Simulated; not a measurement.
# CN on Mg(0001), fcc start, 2x2 cell: photoemission fingerprints, part 2 of 3

Aim: how the adsorbate changes the work function, the valence spectrum and the core levels in CN on Mg(0001), fcc start, 2x2 cell.

DFT, PBE, plane-wave PAW, default files, scalar-relativistic.

So far, work function, upper face (eV): step 2 (the clean face) 3.76; step 3 (relaxing the atoms) 5.30.

**4. Bands by layer (continued)**

A(k,E), middle over k along the path and E. Zero: Fermi level.

Values in eV⁻¹, 12 rows by 16 columns, each cell a mean:
```
0.71 0.65 0.76 0.20 0.05 0.06 0.13 0.12 0.03 0.13 0.34 0.28 0.28 0.18 0.51 0.71
0.65 0.83 0.49 0.07 0.16 0.15 0.08 0.10 0.18 0.11 0.32 0.42 0.35 0.42 0.46 0.60
0.56 0.79 0.17 0.19 0.03 0.07 0.13 0.11 0.03 0.07 0.31 0.47 0.27 0.39 0.64 0.61
1.47 0.30 0.16 0.11 0.23 0.13 0.05 0.07 0.12 0.19 0.11 0.38 0.50 0.38 0.30 1.23
0.38 0.25 0.12 0.18 0.07 0.17 0.24 0.21 0.15 0.12 0.15 0.38 0.61 0.52 1.02 0.69
0.10 0.35 0.24 0.11 0.19 0.12 0.05 0.08 0.17 0.14 0.16 0.27 0.82 0.93 0.33 0.03
0.01 0.33 0.26 0.22 0.09 0.10 0.18 0.16 0.07 0.15 0.22 0.43 0.18 0.03 0.01 0.01
0.00 0.02 0.46 0.21 0.21 0.20 0.20 0.20 0.23 0.24 0.37 0.27 0.01 0.01 0.01 0.00
0.00 0.01 0.15 0.40 0.26 0.19 0.21 0.19 0.22 0.29 0.37 0.03 0.01 0.00 0.00 0.00
0.00 0.00 0.01 0.23 0.46 0.29 0.33 0.32 0.33 0.44 0.07 0.00 0.00 0.00 0.00 0.00
0.00 0.00 0.00 0.01 0.16 0.47 0.44 0.45 0.40 0.03 0.00 0.00 0.00 0.00 0.00 0.00
0.00 0.00 0.00 0.01 0.02 0.04 0.06 0.05 0.03 0.01 0.00 0.00 0.00 0.00 0.00 0.00
```
Columns: k along the path (Å⁻¹) from 0 to 3.11; rows upwards: E (eV) from -7.7 to 3.18.

A(k,E), bottom over k along the path and E. Zero: Fermi level.

Ten even steps from '0' (0.00 eV⁻¹) to '9' (2.07 eV⁻¹), each cell a mean:
```
534264200013332000131223121445
253750121000000002321131111242
636730012200000121023215445436
134211000133333310004231110111
134112000000110000022431002672
974200210000000000110224553129
751021011000000011001221100167
511101101211111211112231016666
031101200012221000110147773630
013110032000000012101124566100
001212001210001210002114210000
001121100013332100120130000000
000211121000000001103310000000
000032101100000121022200000000
000012200111221100112000000000
000002121111211102230000000000
000000223100000022210000000000
000000021233333313100000000000
000000002410000230000000000000
000000000034434100000000000000
000000000000000000000000000000
000000000000000000000000000000
```
Columns: k along the path (Å⁻¹) from 0 to 3.11; rows upwards: E (eV) from -7.7 to 3.18.

Peaks of A(k,E) at the labelled points: for each region the eleven nearest the zero at most, each over 6 % of that point's highest, less those above the energy where the solved bands run out; weight and spread sum the levels within three half widths or 0.3 eV, so near peaks share levels. Peaks of the spectral function, the first 40 of 124 rows:

```csv
point,weight on,E (eV),A (1/eV),weight near the peak,rms spread of levels (eV)
K,total,-5.12,1.48,0.469,0.137
K,total,-4.84,1.474,0.469,0.137
K,total,-4.42,0.936,0.144,0
K,total,-0.54,2.655,2.316,0.097
K,total,-0.26,15.22,3.119,0.092
K,total,0.38,11.38,2.771,0.054
K,total,1.26,4.401,0.668,0
K,total,1.92,5.57,2.165,0.098
K,total,2.12,8.538,2.165,0.098
K,total,2.78,1.367,1.336,0.101
K,total,3,5.948,1.7,0.079
K,top,-2.28,0.344,0.054,0
K,top,-0.54,1.099,0.329,0.138
K,top,-0.26,1.111,0.345,0.141
K,top,0.32,3.629,0.798,0.064
K,top,1.26,1.116,0.169,0
K,top,1.92,2.82,0.63,0.095
K,top,2.12,1.335,0.63,0.095
K,top,2.68,0.423,0.207,0.123
K,top,2.78,0.438,0.343,0.124
K,top,3.02,1.544,0.46,0.089
K,top,3.08,1.486,0.42,0.054
K,middle,-0.54,1.062,1.177,0.086
K,middle,-0.26,7.781,1.514,0.083
K,middle,0.32,2.112,0.594,0.052
K,middle,0.4,2.372,0.597,0.054
K,middle,1.26,1.514,0.231,0
K,middle,1.92,1.782,0.721,0.097
K,middle,2.12,2.938,0.721,0.097
K,middle,2.78,0.486,0.465,0.093
K,middle,3.02,2.2,0.582,0.08
K,bottom,-0.26,6.318,1.258,0.056
K,bottom,0.38,6.8,1.361,0.037
K,bottom,1.26,1.77,0.269,0
K,bottom,1.94,0.968,0.813,0.07
K,bottom,2.12,4.261,0.813,0.07
K,bottom,2.96,2.559,0.685,0.095
Γ,total,-4.84,2.444,1.062,0.138
Γ,total,-4.56,4.527,1.062,0.138
Γ,total,-3.84,3.673,0.57,0
```

The DOS has structure finer than the step of the table below, so its rows give means over 1 eV, whole bins alone (the curve runs from -20.3 to 4.53 eV). Peaks (eV: height): total -4.9: 14.2, 1.1: 12.8, 3.1: 12.4, 4.1: 15.9; Mg 3s -3.8: 5.70, -2.9: 5.19, -2.5: 5.11, -1.7: 5.93; Mg 3p* 1.1: 8.55, 2.4: 9.33, 3.5: 9.75, 4.0: 14.1; N 2p -18.3: 0.764, -4.9: 4.77, -4.4: 2.03, 3.0: 0.772; C 2p -18.3: 1.04, -7.7: 1.96, -4.9: 5.20, 3.0: 0.807.

* holds the states left over by the projection beside any projected weight of its own. The DOS by E, zero at the Fermi level; means over each step; values in states/eV/cell:

```
E (eV)  total    Mg 3s   Mg 3p*    N 2p    C 2p    C 2s     N 2s
   -19  0.111  0.00116        0  0.0121  0.0165  0.0295   0.0506
   -18   1.89   0.0196        0   0.205   0.279   0.501    0.858
   -17      0        0        0       0       0       0        0
   -16      0        0        0       0       0       0        0
   -15      0        0        0       0       0       0        0
   -14      0        0        0       0       0       0        0
   -13      0        0        0       0       0       0        0
   -12      0        0        0       0       0       0        0
   -11      0        0        0       0       0       0        0
   -10      0        0        0       0       0       0        0
    -9      0        0        0       0       0       0        0
    -8   1.72    0.343   0.0117   0.135   0.510   0.543    0.179
    -7  0.381    0.150  0.00232  0.0233  0.0840  0.0910   0.0301
    -6   1.88     1.77   0.0150  0.0374  0.0210  0.0242   0.0159
    -5   7.31     3.24    0.103    1.91    1.91  0.0220    0.119
    -4   5.58     3.81    0.255   0.880   0.298  0.0596    0.277
    -3   5.01     4.21    0.549   0.124  0.0636  0.0526   0.0144
    -2   6.35     4.76     1.41  0.0913  0.0336  0.0526  0.00457
    -1   7.02     3.48     3.36   0.102  0.0290  0.0456  0.00247
     0   7.46     2.21     5.05   0.119  0.0547  0.0312  0.00191
     1   8.02     2.25     5.39   0.221   0.127  0.0263  0.00234
     2   10.6     1.51     8.02   0.560   0.464  0.0208  0.00414
     3   10.2    0.927     8.15   0.537   0.554  0.0225  0.00434
     4   11.7    0.908     10.4   0.163   0.220  0.0206  0.00906
```

Sums over each group's atoms; a table of it gives point samples, which can step over narrow peaks. The DOS of the group by E, zero at the Fermi level; 7 of 8 lines; values in states/eV:

| E (eV) | other layers: Mg 3s | layer 3: Mg 3s | layer 2: Mg 3s | layer 1: Mg 3s | adsorbate: N 2p | adsorbate: C 2p | adsorbate: C 2s |
| --- | --- | --- | --- | --- | --- | --- | --- |
| -19 | 0 | 0 | 0 | 0 | 4.6e-6 | 6.3e-6 | 1.1e-5 |
| -18 | 0 | 0 | 6.4e-6 | 0.00426 | 0.0446 | 0.0606 | 0.109 |
| -17 | 0 | 0 | 0 | 0 | 0 | 0 | 0 |
| -16 | 0 | 0 | 0 | 0 | 0 | 0 | 0 |
| -15 | 0 | 0 | 0 | 0 | 0 | 0 | 0 |
| -14 | 0 | 0 | 0 | 0 | 0 | 0 | 0 |
| -13 | 0 | 0 | 0 | 0 | 0 | 0 | 0 |
| -12 | 0 | 0 | 0 | 0 | 0 | 0 | 0 |
| -11 | 0 | 0 | 0 | 0 | 0 | 0 | 0 |
| -10 | 0 | 0 | 0 | 0 | 0 | 0 | 0 |
| -9 | 0 | 0 | 0 | 0 | 0 | 0 | 0 |
| -8 | 1.2e-5 | 2.4e-4 | 0.00447 | 0.0621 | 0.0244 | 0.0936 | 0.0990 |
| -7 | 2.0e-4 | 6.0e-4 | 3.9e-4 | 2.6e-5 | 1.3e-5 | 1.4e-5 | 2.7e-5 |
| -6 | 0.241 | 0.752 | 0.578 | 0.0851 | 0.0180 | 0.00944 | 0.0187 |
| -5 | 0.567 | 0.824 | 0.774 | 0.929 | 2.98 | 3.37 | 0.0108 |
| -4 | 1.09 | 1.17 | 1.38 | 0.622 | 0.488 | 0.214 | 0.0520 |
| -3 | 1.40 | 1.12 | 1.30 | 1.02 | 0.115 | 0.0529 | 0.0456 |
| -2 | 1.28 | 0.898 | 0.981 | 1.19 | 0.0960 | 0.0260 | 0.0340 |
| -1 | 0.977 | 0.853 | 0.831 | 0.997 | 0.104 | 0.0186 | 0.0148 |
| 0 | 0.590 | 0.583 | 0.589 | 0.701 | 0.125 | 0.0545 | 0.0222 |
| 1 | 0.744 | 0.706 | 0.743 | 0.769 | 0.253 | 0.134 | 0.0307 |
| 2 | 0.466 | 0.466 | 0.508 | 0.439 | 0.607 | 0.488 | 0.0223 |
| 3 | 0.306 | 0.191 | 0.191 | 0.291 | 0.729 | 0.758 | 0.0214 |
| 4 | 0.304 | 0.233 | 0.183 | 0.365 | 0.189 | 0.256 | 0.0316 |

This run's widths, added to any smearing of the DOS itself: Gaussian 0.45 eV, Lorentzian 0.1 eV plus 0.03 an eV of depth. The intensity by binding energy, zero at the Fermi level; values in % of the maximum within 13 eV:

```csv
binding energy (eV),21.2 eV,150 eV,400 eV,1486.7 eV,9251.7 eV
-1,0.211,0.391,0.739,1.29,1.52
0,2.47,4.80,12.0,24.4,29.8
1,4.19,9.08,25.5,58.3,75.2
2,4.54,9.97,29.2,71.2,94.7
3,6.74,12.5,29.8,68.2,91.1
4,27.8,46.0,67.4,89.1,94.1
5,91.7,88.6,82.1,73.4,73.2
6,4.99,8.27,14.5,27.1,34.8
7,-,11.9,19.2,18.9,12.5
8,-,31.2,50.6,45.8,24.5
9,-,2.15,3.41,3.27,2.07
10,-,0.893,1.41,1.40,0.964
11,-,0.596,0.954,0.955,0.657
12,-,0.514,0.844,0.832,0.545
13,-,0.539,0.910,0.875,0.531
14,-,0.674,1.17,1.09,0.610
15,-,1.02,1.79,1.64,0.853
16,-,1.96,3.49,3.16,1.56
17,-,6.02,10.8,9.69,4.63
18,-,52.8,94.8,85.0,40.1
19,-,20.4,36.7,32.9,15.6
20,-,3.52,6.30,5.66,2.71
```

Maxima picked by a test of local sharpness, so broad peaks and shoulders can be missing; peaks within 0.45 eV of a curve's cut are left out. Valence peaks, by row:

```csv
photon energy (eV),binding energy (eV),height (% of the maximum within 13 eV),main shell,its share (%)
21.2,4.85,100,N 2p,52.28
21.2,0.75,4.651,N 2p,60.61
150,18.3,72,N 2s,63.66
150,7.65,61.58,C 2s,52.93
150,4.8,100,N 2p,60.18
150,1.6,10.47,Mg 3s,32.66
150,0.75,9.939,N 2p,32.85
400,18.3,129.3,N 2s,70.86
400,7.65,100,C 2s,56.26
400,4.55,99.19,N 2s,41.62
400,1.65,31.02,Mg 3s,69.36
400,0.8,26.49,Mg 3s,61.76
1487,18.3,115.9,N 2s,74.84
1487,7.65,90.17,C 2s,52.46
1487,4.35,100,Mg 3s,45.44
1487,3,68.29,Mg 3s,88.78
1487,1.7,75.28,Mg 3s,91.22
1487,0.9,58.74,Mg 3s,88.65
9252,18.3,54.72,N 2s,77.14
9252,7.65,47.75,C 2s,42.83
9252,3.9,94.98,Mg 3s,86.17
9252,2.9,91.85,Mg 3s,96.95
9252,1.7,100,Mg 3s,97.62
```

The planar mean, electrostatic potential oscillates, so the rows of the table below give means over windows of 2.65 Å about each position, cut where the curve ends. Its maxima inside the range that stand out by 2 % of the span (Å: eV): 8.8: 0.923, 11.4: 0.988, 14.0: 1.01, 17.4: 2.68, 23.9: 5.30. Its minima: 7.5: -11.9, 10.0: -11.7, 12.7: -11.8, 15.3: -11.9, 18.0: 2.10.

From the Fermi level. The planar mean, electrostatic potential by z; means over each step:

```csv
z (Å),"planar mean, electrostatic potential (eV)"
1.32,4.01
3.97,3.72
6.62,-2.67
9.27,-4.15
11.92,-4.08
14.57,-4.12
17.22,1.05
19.87,5.19
22.52,5.30
```

The intensity has structure finer than the step of the table below, so its rows give means over 1 eV, whole bins alone (the curve runs from -20.3 to 1.43 eV). Peaks (eV: height): N K -4.9: 99.6; N K, E along x -4.9: 129; N K, E along y -4.9: 129; N K, E along z -18.3: 21.8, -7.7: 24.1, -4.4: 125; C K -7.7: 29.7, -4.9: 99.2.

Shapes are the site's partial DOS without matrix elements, which overweights lines from ligand s bands. Table of intensity by emission energy less the core level's binding energy, zero at the Fermi level; means over each step; 7 of 9 lines; values in % of the unpolarised maximum:

```
emission energy less the core level's binding energy (eV)    N K  N K, E along x  N K, E along y  N K, E along z    C K  C K, E along x  C K, E along y
                                                      -19   2.41          0.0301          0.0247            7.19   3.08          0.0315          0.0223
                                                      -18   4.72          0.0391          0.0286            14.1   6.16          0.0442          0.0259
                                                      -17  0.686          0.0349          0.0334            1.99  0.839          0.0327          0.0303
                                                      -16  0.234          0.0401          0.0397           0.622  0.276          0.0367          0.0360
                                                      -15  0.144          0.0480          0.0478           0.337  0.164          0.0438          0.0435
                                                      -14  0.120          0.0589          0.0587           0.243  0.133          0.0538          0.0536
                                                      -13  0.121          0.0740          0.0739           0.215  0.134          0.0678          0.0677
                                                      -12  0.139          0.0961          0.0960           0.225  0.158          0.0883          0.0882
                                                      -11  0.179           0.130           0.130           0.279  0.218           0.120           0.120
                                                      -10  0.265           0.185           0.185           0.424  0.368           0.172           0.172
                                                       -9  0.529           0.287           0.287            1.01  0.991           0.269           0.269
                                                       -8   4.36           0.510           0.506            12.1   14.4           0.495           0.482
                                                       -7   3.08            1.15            1.15            6.95   7.65            1.12            1.12
                                                       -6   6.27            6.37            6.36            6.06   5.27            6.71            6.71
                                                       -5   67.5            80.7            80.7            41.0   62.1            90.2            90.3
                                                       -4   36.6            17.5            17.4            74.8   16.5            14.8            14.8
                                                       -3   7.47            6.00            6.00            10.4   3.81            2.63            2.63
                                                       -2   4.44            5.07            5.07            3.17   1.79           0.854           0.852
                                                       -1   4.44            5.78            5.78            1.74   1.39           0.901           0.901
                                                        0   2.48            3.17            3.17           0.734   1.00           0.869           0.870
```

Shapes are the site's partial DOS without matrix elements, which overweights lines from ligand s bands. Emission peaks, by row:

```
          line  energy (eV)  height (%)
           N K        -18.3        7.32
           N K        -7.65       8.581
           N K        -4.85         100
           N K        -0.75        5.21
N K, E along x         -4.9       129.9
N K, E along x        -0.75       7.024
N K, E along y         -4.9       129.9
N K, E along y        -0.75       7.031
N K, E along z        -18.3       21.89
N K, E along z        -7.65       24.48
N K, E along z        -4.35       125.8
           C K        -18.3       9.705
           C K        -7.65       30.13
           C K         -4.9         100
C K, E along x         -4.9       147.6
C K, E along y         -4.9       147.8
C K, E along z        -18.3       29.04
C K, E along z        -7.65       89.17
C K, E along z         -4.3       24.99
C K, E along z         -2.4        4.55
       Mg L2,3        -7.65       12.02
       Mg L2,3         -4.8       65.96
       Mg L2,3        -3.85       87.29
       Mg L2,3        -2.95       88.72
       Mg L2,3         -2.2       86.16
       Mg L2,3        -1.65         100
       Mg L2,3        -0.85        74.1
       Mg L2,3         -0.2       46.44
```

Recipe: projected DOS times atomic cross section and asymmetry factor (unpolarised light, 90° from the beam), occupied states only, Fermi edge at 300 K, a Lorentzian width of 0.1 eV growing by 0.03 eV per eV of binding energy, and a resolution of 0.45 eV. Each atom is damped by exp[−depth/(λ cos θ)], θ = 75° from the normal, λ from the universal curve. Curves are cut 10 eV under the photon energy, above any shell that the free atom's threshold puts out of reach, or at the lower edge of the window: 6.5 eV at 21.2 eV, 20.3 eV at 150 eV, 20.3 eV at 400 eV, 20.3 eV at 1486.7 eV and 20.3 eV at 9251.7 eV. A star in tables and legends marks shells that hold the states left over by the projection (20.0 % of the filled ones), a stand-in for orbitals that the files don't project on. Matrix elements of the solid and inelastic losses aren't modelled, nor non-dipole terms, which matter above 3 keV.

Share of each shell in the spectrum's area (%), by photon energy:

```csv
shell,21.2 eV,150 eV,400 eV,1486.7 eV,9251.7 eV
N 2s,0.0,31.7,39.3,29.8,15.4
N 2p,56.7,29.8,12.6,2.4,0.2
C 2s,1.1,20.8,22.3,15.0,6.9
C 2p,39.0,11.8,4.5,0.8,0.1
Mg 3s,3.0,5.1,19.8,50.9,77.2
Mg 3p*,0.2,0.8,1.5,1.0,0.2
```

Regions along c: top from 14.3 to 22.0 Å, middle from 10.8 to 14.3 Å, bottom from 3.5 to 10.8 Å.

States with weight above 0.08 nearest the zero at K of the zone, within the window kept, -7.7 to 3.3 eV (levels that the program groups as degenerate share a row):

```csv
E (eV),"weight, total","weight, top","weight, middle","weight, bottom"
-0.55,0.33,0.17,0.12,0.04
-0.28,0.99,0.09,0.35,0.55
-0.26,0.99,0.07,0.70,0.22
-0.22,0.80,0.02,0.34,0.45
0.31,0.94,0.52,0.22,0.20
0.38,0.99,0.05,0.16,0.78
0.42,0.79,0.21,0.20,0.38
1.26,0.67,0.17,0.23,0.27
1.93,0.80,0.43,0.25,0.11
2.12,0.89,0.11,0.33,0.46
```

States with weight above 0.08 nearest the zero at Γ of the zone, within the window kept, -7.7 to 3.3 eV (levels that the program groups as degenerate share a row):

```csv
E (eV),"weight, total","weight, top","weight, middle","weight, bottom"
-4.85,0.18,0.18,0.00,0.00
-4.56,0.69,0.28,0.18,0.23
-3.84,0.57,0.17,0.17,0.23
-2.46,0.79,0.20,0.17,0.41
-1.04,0.46,0.11,0.14,0.20
-0.50,0.33,0.10,0.10,0.13
0.86,0.23,0.05,0.05,0.12
1.39,0.73,0.22,0.14,0.36
2.88,0.35,0.05,0.06,0.20
3.12,0.64,0.19,0.07,0.27
```

States with weight above 0.08 nearest the zero at M of the zone, within the window kept, -7.7 to 3.3 eV (levels that the program groups as degenerate share a row):

```csv
E (eV),"weight, total","weight, top","weight, middle","weight, bottom"
-1.08,0.32,0.07,0.08,0.17
-1.04,0.18,0.07,0.05,0.06
-1.03,0.51,0.12,0.13,0.26
-1.03,0.13,0.03,0.03,0.07
-0.50,0.22,0.05,0.10,0.07
0.23,0.61,0.20,0.19,0.23
0.35,0.59,0.15,0.20,0.24
0.35,0.09,0.03,0.02,0.03
0.37,0.31,0.08,0.10,0.13
0.86,0.26,0.04,0.10,0.12
```

The largest force component on a free atom is 0.027 eV/Å, so the atoms are at rest for these settings too. At the Fermi level the DOS is 8.22 states/eV a cell.

**5. Core holes**

XPS shifts tell sites apart. Each chosen atom gets a core hole in a self-consistent pass of its own.

The input, input.yaml:

```yaml
crystal:
  lattice:
    - [6.38, 0.0, 0.0]
    - [3.19, 5.5252420761, 0.0]
    - [0.0, 0.0, 25.115]
  atoms:
    - { symbol: N_h, position: [0.1714199128, 0.1668764651, 0.7169318431] }
    - { symbol: C_h, position: [0.1661952071, 0.1666235439, 0.6699431539] }
    - { symbol: Mg, position: [-0.0015518584, -0.0016373868, 0.6117910259] }
    - { symbol: Mg_h, position: [0.5043183904, -0.002122832, 0.6118628633] }
    - { symbol: Mg, position: [-0.0018016917, 0.5037616542, 0.6118283297] }
    - { symbol: Mg_h, position: [0.5001280286, 0.4999994002, 0.6059219087] }
    - { symbol: Mg, position: [0.8362814434, 0.3319195128, 0.5063181549] }
    - { symbol: Mg, position: [0.3319320823, 0.3318155213, 0.5063642539] }
    - { symbol: Mg, position: [0.8334767921, 0.833335951, 0.5043605918] }
    - { symbol: Mg, position: [0.3319866038, 0.836263864, 0.5063404882] }
    - { symbol: Mg_h, position: [0.0, 0.0, 0.401951025] }
    - { symbol: Mg, position: [0.5, 0.0, 0.401951025] }
    - { symbol: Mg, position: [0.0, 0.5, 0.401951025] }
    - { symbol: Mg, position: [0.5, 0.5, 0.401951025] }
    - { symbol: Mg, position: [0.833333333, 0.333333333, 0.298626319] }
    - { symbol: Mg, position: [0.333333333, 0.333333333, 0.298626319] }
    - { symbol: Mg, position: [0.833333333, 0.833333333, 0.298626319] }
    - { symbol: Mg, position: [0.333333333, 0.833333333, 0.298626319] }
kpoints:
  mp_grid: { grid: [6, 6, 1] }
scf:
  occupations: { method: fermi_dirac, width: 0.05 }
  n_extra_bands: 14
hamiltonian:
  xc: pbe
  pseudopotentials: { kind: paw }
output:
  forces: true
  write_potential: true
  volumetric_format: []
  core_levels:
    shells: { N_h: "1s", C_h: "1s", Mg_h: "2p" }
    counted_from: fermi_level
    add_spin: false
efield:
  axis: 3
  dipole_correction: true
```

Launch:

```bash
> dft run input.yaml --threads 8 --pin off --max-ram 20480MiB --backend cpu --events-out ev --progress --plain --runs-dir out
```

It took 3.2 min on 8 threads of Arm Neoverse V1, shared host; peak memory 3.8 GiB; 25 min of CPU time.

This step gave:

- Fermi energy: -0.04728 eV

(Continued in part 3 of 3.)

[Logs are printed without paths, hosts, clocks, repeated set-up lines and the standing remarks that a program may print on its own settings, such as how far it seeks lower states.]

[Hosts, paths, dates, database ids (printed as entryN), source tags and the programs' standing remarks are cut or masked in the printed files.]

[Maps of the electrostatic potential energy from the program leave out the sawtooth potential of an applied field or a dipole correction, so their vacuum need not be flat; work functions include it.]
